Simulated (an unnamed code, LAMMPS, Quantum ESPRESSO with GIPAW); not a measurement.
# Melt-quench, DFT and GIPAW on a model lanthanum aluminosilicate glass

Wanted: shieldings and quadrupolar couplings for each kind of site. The system is a lanthanum aluminosilicate glass of 32 atoms, Si5La4Al2CaO20.

### Step 1. Making the glass

A disordered network takes many picoseconds of dynamics to form, which is cheap only with a classical potential.

5 SiO2, 1 Al2O3 and 7 CaO are placed at random in a cube, melted at 4000 K and cooled at 20 K/ps under a pair potential with partial charges, then annealed from 600 K and put through a short minimisation. The parameters are a working set for making starting structures, not a validated force field for this composition.

The input, glass.data:

```
glass

34 atoms
4 atom types

0 7.7695 xlo xhi
0 7.7695 ylo yhi
0 7.7695 zlo zhi

Masses

1 28.085 # Si
2 26.982 # Al
3 40.078 # Ca
4 15.999 # O

Atoms # charge

1 1 2.4000 1.5038 1.7338 5.6628
2 1 2.4000 0.0406 1.6427 4.2946
3 1 2.4000 2.2879 2.0631 1.0555
4 1 2.4000 5.0744 3.8725 5.4113
5 1 2.4000 7.1603 0.0650 2.2793
6 2 1.8000 0.4238 3.4931 1.9775
7 2 1.8000 4.8838 0.3708 3.3375
8 3 1.2000 7.0981 3.1299 0.4234
9 3 1.2000 0.4681 1.4384 7.4767
10 3 1.2000 1.5486 0.5716 2.4775
11 3 1.2000 5.2064 5.4035 0.2393
12 3 1.2000 7.3286 2.6401 6.2171
13 3 1.2000 4.7981 0.7615 0.0966
14 3 1.2000 7.0036 0.8770 6.3630
15 4 -1.2000 2.3782 5.1477 1.9289
16 4 -1.2000 1.5985 0.2473 0.7456
17 4 -1.2000 1.0527 5.6267 0.3837
18 4 -1.2000 3.7961 3.3183 6.7501
19 4 -1.2000 0.4400 5.9094 4.4945
20 4 -1.2000 2.4138 7.4057 7.0702
21 4 -1.2000 0.1153 4.9938 6.6188
22 4 -1.2000 6.6408 5.1446 4.6780
23 4 -1.2000 7.0158 5.5331 2.7847
24 4 -1.2000 0.9798 4.0605 3.7640
[... 7 lines left out ...]
32 4 -1.2000 3.4644 3.7448 1.1480
33 4 -1.2000 3.1696 1.8570 2.7867
34 4 -1.2000 3.4358 4.1261 4.6600
```

The input, in.glass:

```
units metal
atom_style charge
boundary p p p
read_data glass.data
pair_style hybrid/overlay coul/dsf 0.25 8.0 pedone 5.5
pair_coeff * * coul/dsf
pair_coeff 1 1 pedone 0 1 1 20 # Si-Si
pair_coeff 1 2 pedone 0 1 1 20 # Si-Al
pair_coeff 1 3 pedone 0 1 1 20 # Si-Ca
pair_coeff 1 4 pedone 0.340554 2.0067 2.1 1 # Si-O
pair_coeff 2 2 pedone 0 1 1 20 # Al-Al
pair_coeff 2 3 pedone 0 1 1 20 # Al-Ca
pair_coeff 2 4 pedone 0.361581 1.900442 2.164818 0.9 # Al-O
pair_coeff 3 3 pedone 0 1 1 20 # Ca-Ca
pair_coeff 3 4 pedone 0.030211 2.241334 2.923245 5 # Ca-O
pair_coeff 4 4 pedone 0.042395 1.379316 3.618701 22 # O-O
neigh_modify every 1 delay 0 check yes one 4000
minimize 1e-6 1e-6 300 3000
reset_timestep 0
timestep 0.001
velocity all create 4000 121 mom yes rot yes
thermo_style custom step temp pe press vol density
thermo 5000
fix 1 all nvt temp 4000 4000 0.1
run 20000
unfix 1
timestep 0.002
thermo 7708
dump 1 all custom 18500 quench.dump id type xs ys zs
dump_modify 1 sort id
fix 2 all nvt temp 4000 300 0.1
run 92500
unfix 2
undump 1
thermo 2500
fix 3 all npt temp 600 300 0.1 iso 1.0 1.0 1.0
run 15000
unfix 3
fix 4 all box/relax iso 0.0
minimize 1e-10 1e-8 2000 20000
write_dump all custom final.dump id type xs ys zs modify sort id
```

On the command line:

```console
$ lmp -in in.glass -log none -nocite
```

Numbers of over 12 decimals in the logs are rounded to 6 here.

The program printed:

```text
LAMMPS
  orthogonal box = (0 0 0) to (7.7695 7.7695 7.7695)
  34 atoms
   Step          Temp          E_pair         E_mol          TotEng         Press
         0   0             -61.242925      0             -61.242925      612531.65
        78   0             -432.27056      0             -432.27056     -21631.355
78 steps with 34 atoms
Minimization stats:
  Stopping criterion = linesearch alpha is zero
  Energy initial, next-to-last, final =
     -61.242925  -432.270556711915  -432.270556711915
   Step          Temp          PotEng         Press          Volume        Density
         0   4000          -432.27056      17226.467      469.00688      2.8144306
      5000   3742.5322     -412.85525      86443.791      469.00688      2.8144306
     10000   4791.5293     -412.78884      84834.668      469.00688      2.8144306
     15000   4224.2366     -416.37553      68057.485      469.00688      2.8144306
     20000   4143.6834     -413.71182      120011.23      469.00688      2.8144306
20000 steps with 34 atoms
   Step          Temp          PotEng         Press          Volume        Density
     20000   4143.6834     -413.71182      120011.23      469.00688      2.8144306
     23124   4116.4302     -415.22987      48856.711      469.00688      2.8144306
     30832   3899.9768     -416.62878      48275.53       469.00688      2.8144306
     38540   3283.4575     -416.56584      88641.109      469.00688      2.8144306
     46248   3756.417      -419.16601      68017.725      469.00688      2.8144306
     53956   2487.6905     -421.75606      52595.788      469.00688      2.8144306
     61664   3098.0327     -422.58905      79056.472      469.00688      2.8144306
     69372   2249.467      -424.10077      59232.492      469.00688      2.8144306
     77080   2077.6102     -425.7924       12235.959      469.00688      2.8144306
     84788   1116.0869     -428.67496     -2958.1376      469.00688      2.8144306
     92496   1026.4584     -429.00413     -12177.962      469.00688      2.8144306
    100204   1037.0745     -431.70195     -4304.8265      469.00688      2.8144306
    107912   497.1847      -433.06573     -16014.006      469.00688      2.8144306
    112500   283.94835     -433.84812     -42318.458      469.00688      2.8144306
92500 steps with 34 atoms
   Step          Temp          PotEng         Press          Volume        Density
    112500   283.94835     -433.84812     -42318.458      469.00688      2.8144306
    115000   500.39555     -432.8572      -2827.9442      454.3014       2.9055321
    117500   418.2422      -432.94213     -493.13745      458.66208      2.8779081
    120000   561.14205     -433.57299      4493.0987      454.83973      2.9020932
    122500   496.18815     -433.45374     -6701.7388      468.91814      2.8149632
    125000   348.46901     -433.67158     -4271.1039      463.24588      2.8494313
    127500   243.50925     -433.77557     -1331.6391      455.80961      2.8959181
15000 steps with 34 atoms
WARNING: Energy due to 1 extra global DOFs will be included in minimizer energies
   Step          Temp          PotEng         Press          Volume        Density
    127500   243.50925     -433.77557     -1331.6391      455.80961      2.8959181
    127569   243.50925     -435.16263      2586.6801      450.25049      2.9316732
69 steps with 34 atoms
Minimization stats:
  Stopping criterion = linesearch alpha is zero
  Energy initial, next-to-last, final =
     -433.775572581444  -435.162627373029  -435.162627373029
```

After the quench: divalent ions replaced, three for two, by La3.

### Step 2. Relaxing the model

NMR parameters follow bond lengths and angles closely, so the start is relaxed by DFT first. Cell and atoms are free.

This step: DFT, PBE, plane waves, PAW, scalar-relativistic, relaxation; PAW set soft_1 (unnamed code).

The input, input.yaml:

```yaml
crystal:
  lattice:
    - [7.7404071886, 0.0, 0.0]
    - [0.0, 7.7404071886, 0.0]
    - [0.0, 0.0, 7.7404071886]
  atoms:
    - { symbol: Si, position: [0.670027, 0.346379, 0.716013] }
    - { symbol: Si, position: [0.299344, 0.724098, 0.294311] }
    - { symbol: Si, position: [0.122112, 0.468509, 0.561603] }
    - { symbol: Si, position: [0.621271, 0.727744, 0.561587] }
    - { symbol: Si, position: [0.927982, 0.331628, 0.247835] }
    - { symbol: La, position: [0.946931, 0.033504, 0.654148] }
    - { symbol: La, position: [0.662493, 0.052141, 0.943565] }
    - { symbol: La, position: [0.833282, 0.613482, 0.899554] }
    - { symbol: La, position: [0.554178, 0.399497, 0.207712] }
    - { symbol: Al, position: [0.258056, 0.100145, 0.166244] }
    - { symbol: Al, position: [0.386133, 0.140084, 0.547338] }
    - { symbol: Ca, position: [0.254148, 0.821323, 0.85561] }
    - { symbol: O, position: [0.857279, 0.294058, 0.79041] }
    - { symbol: O, position: [0.087758, 0.574062, 0.736485] }
    - { symbol: O, position: [0.196081, 0.891568, 0.225556] }
    - { symbol: O, position: [0.577399, 0.407411, 0.8924] }
    - { symbol: O, position: [0.477667, 0.752142, 0.406706] }
    - { symbol: O, position: [0.562795, 0.784725, 0.75007] }
    - { symbol: O, position: [0.102231, 0.266531, 0.151852] }
    - { symbol: O, position: [0.85363, 0.518576, 0.187297] }
    - { symbol: O, position: [0.399935, 0.165626, 0.324468] }
    - { symbol: O, position: [0.348536, 0.614053, 0.124462] }
    - { symbol: O, position: [0.179068, 0.605409, 0.413559] }
    - { symbol: O, position: [0.982949, 0.344416, 0.455081] }
    - { symbol: O, position: [0.659975, 0.511469, 0.58293] }
    - { symbol: O, position: [0.922474, 0.895975, 0.931108] }
    - { symbol: O, position: [0.286769, 0.347164, 0.60685] }
    - { symbol: O, position: [0.782678, 0.186951, 0.215604] }
    - { symbol: O, position: [0.59208, 0.17051, 0.640596] }
    - { symbol: O, position: [0.23602, 0.993636, 0.607489] }
    - { symbol: O, position: [0.365781, 0.091448, 0.975301] }
    - { symbol: O, position: [0.794567, 0.819371, 0.504174] }
  symmetry: { detect: false }
kpoints:
  mp_grid: { grid: [2, 2, 2] }
scf:
  occupations: { method: fermi_dirac, width: 0.05 }
hamiltonian:
  xc: pbe
  pseudopotentials: { kind: paw, paw: { folder: soft_1 } }
output:
  forces: true
  stress: true
relax:
  f_tol: 0.04
  max_steps: 160
  escape_saddle: false
  cell: { stress_tol: 0.4, fix: [] }
```

On the command line:

```console
$ dft run input.yaml --threads 4 --pin off --max-ram 14336MiB --backend cpu --events-out ev --progress --plain --runs-dir out
```

The program printed:

```text
Engine: dft, aarch64-unknown-linux-gnu
Pseudopotentials: kind: paw
Pseudopotential: Si, paw, valence charge 4, recommended cutoff 420 eV (normal), soft_1/Si.paw
Pseudopotential: La, paw, valence charge 11, recommended cutoff 420 eV (normal), soft_1/La.paw
Pseudopotential: Al, paw, valence charge 3, recommended cutoff 420 eV (normal), soft_1/Al.paw
Pseudopotential: Ca, paw, valence charge 10, recommended cutoff 420 eV (normal), soft_1/Ca.paw
Pseudopotential: O, paw, valence charge 6, recommended cutoff 420 eV (normal), soft_1/O.paw
Functional definition: PBE
  parameter kappa = 0.804
  parameter beta = 0.066725
  exchange = pbe_x(kappa = kappa, mu = beta*pi^2/3)
  correlation = pbe_c(beta = beta)
Crystal: 32 atoms, lattice volume = 463.758 Å³
Basis set: ecut = 420 eV, 9045 PW (Γ), exchange–correlation on 108×108×108 points (8 copies of the dense FFT grid, shifted against one another)
Bands: 132, of which v1, the nominal top of the filled ones, is band 100 counted from 1 (99 counted from 0)
Symmetry: 1 space group operations
k-points: 8
Non-local potential: Si, projectors of the file, l = 0: 2, l = 1: 2, l = 2: 1
Non-local potential: La, projectors of the file, l = 0: 3, l = 1: 2, l = 2: 2, l = 3: 3
Non-local potential: Al, projectors of the file, l = 0: 2, l = 1: 2, l = 2: 1
Non-local potential: Ca, projectors of the file, l = 0: 3, l = 1: 2, l = 2: 2
Non-local potential: O, projectors of the file, l = 0: 2, l = 1: 2, l = 2: 1
PAW form: soft (Blöchl's): semilocal exchange-correlation on the pseudo side does not see the compensation charge
PAW one-centre angular grid: Si, 110 points (default); XC on 64 Gauss nodes
PAW one-centre angular grid: La, 590 points (default); XC on 64 Gauss nodes
PAW one-centre angular grid: Al, 110 points (default); XC on 64 Gauss nodes
PAW one-centre angular grid: Ca, 110 points (default); XC on 64 Gauss nodes
PAW one-centre angular grid: O, 110 points (default); XC on 64 Gauss nodes
Initial density: superposition of atomic densities (chi_scale 0.1, normalization cell, long waves kept (reshape's long-wave potential 0.50 eV rms))
Initial wavefunctions: pseudopotential atomic-orbital guess
Functional: x = pbe(κ = 0.804, μ = 0.219515), c = pbe(β = 0.066725)
SCF iter   1: F=—  HF=-42494.680065 eV  |F-HF|=—  |Δ(HF+E_count)|=         —  Δρ=4.41e-1  dr2=1.92e3  ethr=3.10e-3  ⟨swp⟩=10.0  Hψ=5255  notcnv=0  defer=5
preconditioner: auto → LDOS  [metal: Δε(μ)=0.029 eV  Ē_g=9.066 eV  σ=0.050 eV  W_gap=0.14  n_scr=92 (ndim 8)  ℏωp=23.4 eV  f_vac=0.018  D(μ)=21.30/eV (n_scr^D=178)  β→1.0]
SCF iter   2: F=—  HF=-42477.996004 eV  |F-HF|=—  |Δ(HF+E_count)|=    1.67e1  Δρ=1.63e-1  dr2=9.43e1  ethr=3.10e-3  ⟨swp⟩=13.8  Hψ=6353  notcnv=0  defer=41
SCF iter   3: F=—  HF=-42467.385391 eV  |F-HF|=—  |Δ(HF+E_count)|=    1.06e1  Δρ=1.56e-1  dr2=1.59e2  ethr=3.10e-3  ⟨swp⟩=7.2  Hψ=2757  notcnv=0  defer=214
SCF iter   4: F=—  HF=-42463.239024 eV  |F-HF|=—  |Δ(HF+E_count)|=    4.15e0  Δρ=4.66e-2  dr2=5.44e0  ethr=3.10e-3  ⟨swp⟩=7.5  Hψ=2999  notcnv=0  defer=183
SCF iter   5: F=—  HF=-42463.756526 eV  |F-HF|=—  |Δ(HF+E_count)|=   5.18e-1  Δρ=3.08e-2  dr2=4.88e0  ethr=2.72e-3  ⟨swp⟩=8.2  Hψ=2573  notcnv=0  defer=174
SCF iter   6: F=—  HF=-42462.851991 eV  |F-HF|=—  |Δ(HF+E_count)|=   9.05e-1  Δρ=1.65e-2  dr2=1.45e0  ethr=2.44e-3  ⟨swp⟩=5.9  Hψ=2049  notcnv=0  defer=222
SCF iter   7: F=—  HF=-42462.740954 eV  |F-HF|=—  |Δ(HF+E_count)|=   1.11e-1  Δρ=1.02e-2  dr2=8.52e-1  ethr=7.25e-4  ⟨swp⟩=4.2  Hψ=1608  notcnv=0  defer=224
SCF iter   8: F=—  HF=-42462.651824 eV  |F-HF|=—  |Δ(HF+E_count)|=   8.91e-2  Δρ=8.17e-3  dr2=5.78e-1  ethr=4.26e-4  ⟨swp⟩=2.5  Hψ=1105  notcnv=0  defer=224
SCF iter   9: F=—  HF=-42462.530599 eV  |F-HF|=—  |Δ(HF+E_count)|=   1.21e-1  Δρ=6.12e-3  dr2=3.04e-1  ethr=2.89e-4  ⟨swp⟩=5.8  Hψ=1338  notcnv=0  defer=224
[...]
SCF converged after 4 iterations
Free energy (F): -42466.871013 eV
Harris-Foulkes:  -42466.871013 eV  (|F-HF|=1.17e-8)
Internal energy: -42466.871013 eV  (E = F + TS)
E sigma→0 (E₀):  -42466.871013 eV
Fermi energy:    7.192680 eV
--- Per-component energies (eV) ---
  E_band       = -743.484730
  E_kinetic    = 4681.476133
  E_local      = -11518.064586  (includes V_loc(G=0)·N_el)
  E_nonlocal   = 1613.722211
  E_hartree    = 4311.566371
  E_xc         = -2506.572955
  E_vxc        = -2885.510306  (∫ρ·V_xc dr)
  E_paw        = -29292.424596  (= ΣΔE_a)
  E_vpaw       = -1258.258706  (= ΣTr[D̂ρ^β])
  E_aug_tail   = 0.015807  (compensation charges beyond the density's cutoff)
  E_ewald      = -9756.589396
  E_smearing   = -0.000000  (= −TS)
  E_closure    = 0.000000  (closes the sum)
  Σ components = -42466.871013   (vs F -42466.871013, Δ=0.00e0)
--- Forces (eV/Å), atoms counted from 1 ---
  atom   1  Si    -0.02201983    -0.00345044     0.01988909
  atom   2  Si     0.02051230     0.01159629     0.00086582
  atom   3  Si    -0.00649311     0.01369226    -0.00110021
  atom   4  Si     0.00298689     0.02944541    -0.01939834
  atom   5  Si     0.00089791    -0.02768990    -0.00884359
  atom   6  La    -0.01332284     0.00223418    -0.02956953
  atom   7  La    -0.00402625     0.01902767     0.03313832
  atom   8  La     0.01420311    -0.01131318    -0.00482968
  atom   9  La     0.00647087     0.00523704    -0.00805213
  atom  10  Al    -0.00264860    -0.00016416     0.01972984
  atom  11  Al     0.02114309     0.00114290    -0.01788183
  atom  12  Ca     0.01129601    -0.01934051    -0.01248458
  atom  13  O      0.00334592    -0.00362816    -0.01290675
  atom  14  O     -0.01081862    -0.00748228    -0.00126911
[...]
atom  28  O      0.00848423    -0.00073715     0.01806688
  atom  29  O      0.00758824    -0.00367065     0.00617174
  atom  30  O     -0.00605661    -0.00641138     0.00484135
  atom  31  O      0.01229007    -0.00593217    -0.00017697
  atom  32  O     -0.00460214     0.00063350    -0.00383778
  max |Σ_I F_I| component: 2.47e-5 eV/Å
--- Stress (GPa, compression-positive) ---
       -0.063203       0.054937       0.026060
        0.054939       0.029974       0.102219
        0.026059       0.102216       0.076316
  P = ⅓ Tr σ = 0.0144 GPa (0.144 kbar)
--- Relaxed structure (43 steps of the walk, 36 accepted, 3 SCFs on fresh bases) ---
  F+E_penalty+E_count = -42466.87101273 eV   max|allowed force component| = 3.801e-2 eV/Å   (the final SCF, on the basis selected at the relaxed cell)
  cell:  # Å, volume = 482.0103 Å³
    - [7.275121, 0.554205, -0.055051]
    - [0.554205, 8.448427, 0.824506]
    - [-0.055051, 0.824506, 7.963740]
  atoms:
    - { symbol: Si, position: [0.649002, 0.321142, 0.751864] }
    - { symbol: Si, position: [0.251454, 0.758661, 0.296760] }
    - { symbol: Si, position: [0.118624, 0.481984, 0.503588] }
    - { symbol: Si, position: [0.573936, 0.701590, 0.597933] }
    - { symbol: Si, position: [0.955479, 0.336260, 0.233050] }
    - { symbol: La, position: [0.906986, 0.048907, 0.590756] }
    - { symbol: La, position: [0.770224, 0.031576, 1.054512] }
    - { symbol: La, position: [0.888326, 0.621202, 0.845858] }
    - { symbol: La, position: [0.504881, 0.423031, 0.179231] }
    - { symbol: Al, position: [0.307644, 0.098822, 0.174408] }
    - { symbol: Al, position: [0.380327, 0.178214, 0.526421] }
    - { symbol: Ca, position: [0.296753, 0.881098, 0.884626] }
    - { symbol: O, position: [0.856460, 0.220841, 0.813419] }
    - { symbol: O, position: [0.097337, 0.493691, 0.698841] }
    - { symbol: O, position: [0.157479, 0.948095, 0.228193] }
    - { symbol: O, position: [0.548694, 0.333394, 0.930616] }
    - { symbol: O, position: [0.420208, 0.747185, 0.439283] }
    - { symbol: O, position: [0.513915, 0.715774, 0.789640] }
    - { symbol: O, position: [0.150606, 0.291361, 0.139783] }
    - { symbol: O, position: [0.820839, 0.495091, 0.126525] }
    - { symbol: O, position: [0.457999, 0.141747, 0.326683] }
    - { symbol: O, position: [0.328976, 0.676478, 0.139171] }
    - { symbol: O, position: [0.082608, 0.665742, 0.382724] }
    - { symbol: O, position: [0.980080, 0.366770, 0.431275] }
    - { symbol: O, position: [0.658178, 0.499763, 0.625643] }
    - { symbol: O, position: [0.953348, 0.872711, 0.871624] }
    - { symbol: O, position: [0.323078, 0.395881, 0.459955] }
    - { symbol: O, position: [0.831696, 0.186704, 0.264561] }
    - { symbol: O, position: [0.582167, 0.186421, 0.648514] }
    - { symbol: O, position: [0.220077, 1.058347, 0.623143] }
    - { symbol: O, position: [0.461205, 0.015809, 1.034616] }
    - { symbol: O, position: [0.753044, 0.799345, 0.564701] }
```

Wall time 6.9 min (4 threads of Arm Neoverse V2, shared host); peak memory 1.8 GiB.

Step by step (22 of 46):

| step | energy less that of the first step (eV) | largest force component (eV/Å) | pressure (GPa) | volume (Å³) |
| --- | --- | --- | --- | --- |
| 1 | 0.0000 | 3.4377 | 4.99 | 463.76 |
| 3 | -3.2126 | 1.0088 | 2.37 | 466.13 |
| 5 | -3.8775 | 0.5905 | 0.44 | 473.55 |
| 7 | -3.7667 | 0.5574 | -0.50 | 468.70 |
| 10 | -4.0096 | 0.1166 | 0.03 | 471.64 |
| 12 | -4.0200 | 0.1056 | -0.06 | 471.25 |
| 14 | -4.0292 | 0.0950 | 0.05 | 470.01 |
| 16 | -4.0566 | 0.1830 | -0.30 | 467.44 |
| 18 | -4.0251 | 0.4279 | 0.13 | 462.20 |
| 20 | -4.0917 | 0.2054 | -0.13 | 466.10 |
| 22 | -4.0967 | 0.1454 | -0.20 | 468.02 |
| 25 | -4.1069 | 0.0623 | -0.09 | 467.47 |
| 27* | -4.2044 | 0.0244 | 0.25 | 467.41 |
| 29 | -4.2293 | 0.4311 | -0.42 | 477.88 |
| 31 | -4.0180 | 0.7266 | 0.52 | 479.25 |
| 33 | -4.2841 | 0.2016 | 0.18 | 477.93 |
| 35 | -4.2968 | 0.1329 | -0.08 | 480.34 |
| 37 | -4.3073 | 0.0709 | -0.02 | 480.00 |
| 40* | -4.4037 | 0.0389 | 0.19 | 479.95 |
| 42 | -4.4086 | 0.3076 | -0.30 | 482.22 |
| 44 | -4.4350 | 0.1564 | -0.07 | 482.28 |
| 46* | -4.4517 | 0.0380 | 0.01 | 482.01 |

Relaxation steps marked * repeat the geometry before them on a plane-wave basis chosen anew for their cell, so energy and pressure can jump there. Other such steps can lie between the rows shown. Relaxation steps 7, 13, 18, 31, 38, 42, 44 were tried and not accepted.

| cell as run | before | after | change |
| --- | --- | --- | --- |
| a (Å) | 7.740 | 7.296 | -5.7 % |
| b (Å) | 7.740 | 8.507 | +9.9 % |
| c (Å) | 7.740 | 8.006 | +3.4 % |
| α (°) | 90.00 | 78.57 | -12.7 % |
| β (°) | 90.00 | 90.37 | +0.4 % |
| γ (°) | 90.00 | 81.97 | -8.9 % |
| volume (Å³/atom) | 14.49 | 15.06 | +3.9 % |

The atoms that moved most (Å, as changes of fractional coordinates times the final cell):

| atom | dx | dy | dz | length |
| --- | --- | --- | --- | --- |
| O27 | 0.299 | 0.311 | -1.132 | 1.211 |
| La7 | 0.766 | -0.023 | 0.861 | 1.153 |
| O31 | 0.649 | -0.537 | 0.405 | 0.935 |
| O23 | -0.667 | 0.431 | -0.191 | 0.816 |
| O14 | 0.027 | -0.705 | -0.367 | 0.795 |
| O18 | -0.396 | -0.577 | 0.261 | 0.747 |
| Ca12 | 0.341 | 0.553 | 0.278 | 0.707 |
| O16 | -0.252 | -0.610 | 0.245 | 0.704 |

The relaxed structure:

```xyz
32
Lattice="7.2751 0.5542 -0.0551 0.5542 8.4484 0.8245 -0.0551 0.8245 7.9637" Properties=species:S:1:pos:R:3 pbc="T T T"
Si    4.8582    3.6927    6.2167
Si    2.2335    6.7935    2.9750
Si    1.1024    4.5530    4.4013
Si    4.5314    6.7384    5.3086
Si    7.1248    3.5626    2.0806
La    6.5930    1.4029    4.6950
La    5.5629    1.5631    8.3815
La    6.7604    6.4379    7.1995
La    3.8977    4.0015    1.7483
Al    2.2833    1.1492    1.4535
Al    2.8367    2.1504    4.3183
Ca    2.5985    8.3377    7.7551
O     6.3085    3.0111    6.6128
O     0.9433    4.8011    5.9671
O     1.6586    8.2853    2.5903
O     4.1253    3.8880    7.6559
O     3.4470    6.9076    4.0913
O     4.0920    6.9830    6.8504
O     1.2495    2.6603    1.3451
O     6.2391    4.7420    1.3706
O     3.3926    1.7207    2.6933
O     2.7606    6.0122    1.6480
O     0.9489    5.9858    3.5923
O     7.3097    3.9974    3.6830
O     5.0309    5.1028    5.3583
O     7.3714    8.6200    7.6085
O     2.5445    3.9029    3.9716
O     6.1396    2.2564    2.2150
O     4.3029    2.4323    5.2863
O     2.1533    9.5771    5.8230
O     3.3071    1.2422    8.2271
O     5.8904    7.6361    5.1147
```

[end of part 1 of 3]

[Banner, clock, file and message-heading lines were taken out of the pw.x and gipaw.x logs.]

[Logs are printed without paths, hosts, clocks, repeated set-up lines and the standing remarks that a program may print on its own settings, such as how far it seeks lower states.]

[Hosts, paths, dates, database ids (printed as entryN), source tags and the programs' standing remarks are cut or masked in the printed files.]

[Where a shifted k mesh is named, it is that of the shielding runs; field gradients and relaxations by the unnamed code can have run on the unshifted mesh.]

[This study's Quantum ESPRESSO runs used a patched development version (8.0dev).]
